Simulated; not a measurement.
# Te2Pd monolayer (2H): optical mode 1 E'' single part against strain, fitted and tested on a withheld row

System: Te2Pd monolayer (2H), 1 Pd and 2 Te in the cell. From the study “Te2Pd monolayer (2H) under uniaxial strain along a, the zigzag direction, with the width clamped”.

Method: DFT LDA, scalar-relativistic, plane waves, PAW; PAW set soft_1. Settings shared by all rows: cutoff 420 eV. The width is clamped, so the contraction across the strain that a free sheet shows is left out. These are harmonic frequencies at zero temperature: anharmonic shifts, linewidths and thermal expansion are left out. Spin-orbit coupling is left out, which can matter for the heavy elements here. The starting cell was built on a prototype and not taken from a measurement. The PAW files were made for PBE; the program adapts parts of them to the functional of the run, but their partial waves stay those of PBE, an approximation that was not tested in this session. Only the zone centre was solved, so an instability at another wavevector cannot show here.

Optical modes are counted from below at rest and tracked from member to member by their patterns, and modes that stay within 0.3 cm⁻¹ of each other stand once; the cell is clamped and the atoms are relaxed; all runs use 15×15×1 k points and Methfessel-Paxton smearing of 0.2 eV.

Computed values, one withheld:

| strain (%) | optical mode 1 E'' single part (cm⁻¹) |
| --- | --- |
| -3 | 97.13 |
| -2 | 97.58 |
| -1 | 97.75 |
| 0 | 97.62 |
| 1 | 97.35 |
| 2 | 96.98 |
| 3 | 96.57 |
| 4 | 96.17 |
| 5 | ? |

Q: Choose a law, fit it, and give the withheld optical mode 1 E'' single part (strain = 5 %).

**Law.** A mode that keeps its pattern shifts smoothly with strain, linearly at first; a cubic holds the slope and its change. In symbols, ω = c0 + c1 x + c2 x² + c3 x³, x in %, with optical mode 1 E'' single part in cm⁻¹.

**Fit.** Least squares on 8 rows gives c0 = 97.6315, c1 = -0.19789, c2 = -0.087338 and c3 = 0.011439.

```
strain (%)  computed     fit  computed − fit
        -3     97.13  97.130           0.000
        -2     97.58  97.586          -0.006
        -1     97.75  97.731           0.019
         0     97.62  97.632          -0.011
         1     97.35  97.358          -0.008
         2     96.98  96.978           0.002
         3     96.57  96.561           0.009
         4     96.17  96.175          -0.005
```

At zero strain the mode shifts by -0.198 cm⁻¹, or -0.203 %, for each percent of strain.

**Prediction.** At strain = 5 % the law predicts 95.888 cm⁻¹. The computed value is 95.83 cm⁻¹, 0.058 below the prediction (0.1 % of it). The row lies beyond the fitted rows, so this is an extrapolation. The miss is 6.2 times the rms residual of the fit, 0.010.

So the prediction fails: the law follows the fitted rows but not this one.

Wall times in the study that this comes from, which may hold more runs than are used here (LDA, Te2Pd, 3 atoms, cutoff 420 eV), all on 4 threads of Arm Neoverse V1, shared host:

| run | k-mesh | runs | wall time |
| --- | --- | --- | --- |
| cell relaxation | 6×6×1 | 1 | 25 s |
| cell relaxation | 15×15×1 | 2 | 50 to 68 s each |
| DFPT phonons | 15×15×1 | 9 | 3.4 to 5.3 min each |
| relaxation of atoms | 15×15×1 | 8 | 99 s to 1.8 min each |

[Logs are printed without paths, hosts, clocks, repeated set-up lines and the standing remarks that a program may print on its own settings, such as how far it seeks lower states.]

[Hosts, paths, dates, database ids (printed as entryN), source tags and the programs' standing remarks are cut or masked in the printed files.]
